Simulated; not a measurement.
# Calculated records

## Stack of Nb2CS2 MXene under W2COF MXene, upper layer turned by 180° in a perpendicular field

The cell holds 10 atoms: 2 S, 2 Nb, 2 C, 1 F, 2 W and 1 O. Its edges and angles: a = 3.171 Å, b = 3.171 Å, c = 30.651 Å, α = 90.0°, β = 90.0°, γ = 120.0°. Regions: layer 1: Nb2CS2 MXene, 5 atoms (2 S, 2 Nb and 1 C); layer 2: W2COF MXene, 5 atoms (1 F, 2 W, 1 C and 1 O). Vacuum lies along c.

```xyz
10
Lattice="3.1711 0.0000 0.0000 -1.5855 2.7462 0.0000 0.0000 0.0000 30.6509" Properties=species:S:1:pos:R:3
S     0.0000    1.8308    9.0000
Nb    1.5855    0.9154   10.6536
C     0.0000    0.0000   11.8455
Nb    0.0000    1.8308   13.0404
S     1.5855    0.9154   14.6919
F     0.0000    0.0000   17.2095
W     1.5855    0.9154   18.5771
C     0.0000    1.8308   19.4530
W     0.0000    0.0000   20.6238
O     1.5855    0.9154   21.6509
```

| Item | Value |
| --- | --- |
| method | plane-wave DFT, LDA, built-in PAW (and 3 further levels or steps) |
| program | unnamed code |
| settings of one run | cutoff 420 eV, 18×18×1 k-mesh, smearing width 0.02585 eV, 2 layers, stack of Nb2CS2 MXene under W2COF MXene, upper layer turned by 180°, PAW set soft 2 |
| cost | 11 runs, 13 min in all on 4 threads of Intel Xeon Platinum 8488C (Sapphire Rapids), shared host (the runs of this entry) |
| notes | The program’s warnings: xc potential rough in thin density. There is no gap over 0.03 eV, with or without the field. The first relaxation ran with spin and lost its moment, and the later runs have none; other magnetic states were not tried. Spin-orbit coupling is left out, which matters for the bands of elements this heavy. The MXene’s terminations sit over the metal atoms of its far layer; the site over carbon or nitrogen, which some compounds prefer, was not run. |
| gap without field | none |
| work function, upper face | 5.78 eV |
| step between the vacuum levels | 0.0673 eV |
| equivalent conductor thickness, atoms held | 14.0 Å |
| equivalent conductor thickness, atoms relaxed | 14.3 Å |

The induced dipole equals that of a perfect conductor 14.02 Å thick, while the outer atoms lie 12.65 Å apart. The two faces differ: the vacuum level above lies 0.07 eV higher than the one below.

[Logs are printed without paths, hosts, clocks, repeated set-up lines and the standing remarks that a program may print on its own settings, such as how far it seeks lower states.]

[Hosts, paths, dates, database ids (printed as entryN), source tags and the programs' standing remarks are cut or masked in the printed files.]

[Maps of the electrostatic potential energy from the program leave out the sawtooth potential of an applied field or a dipole correction, so their vacuum need not be flat; planar profiles and work functions include it.]
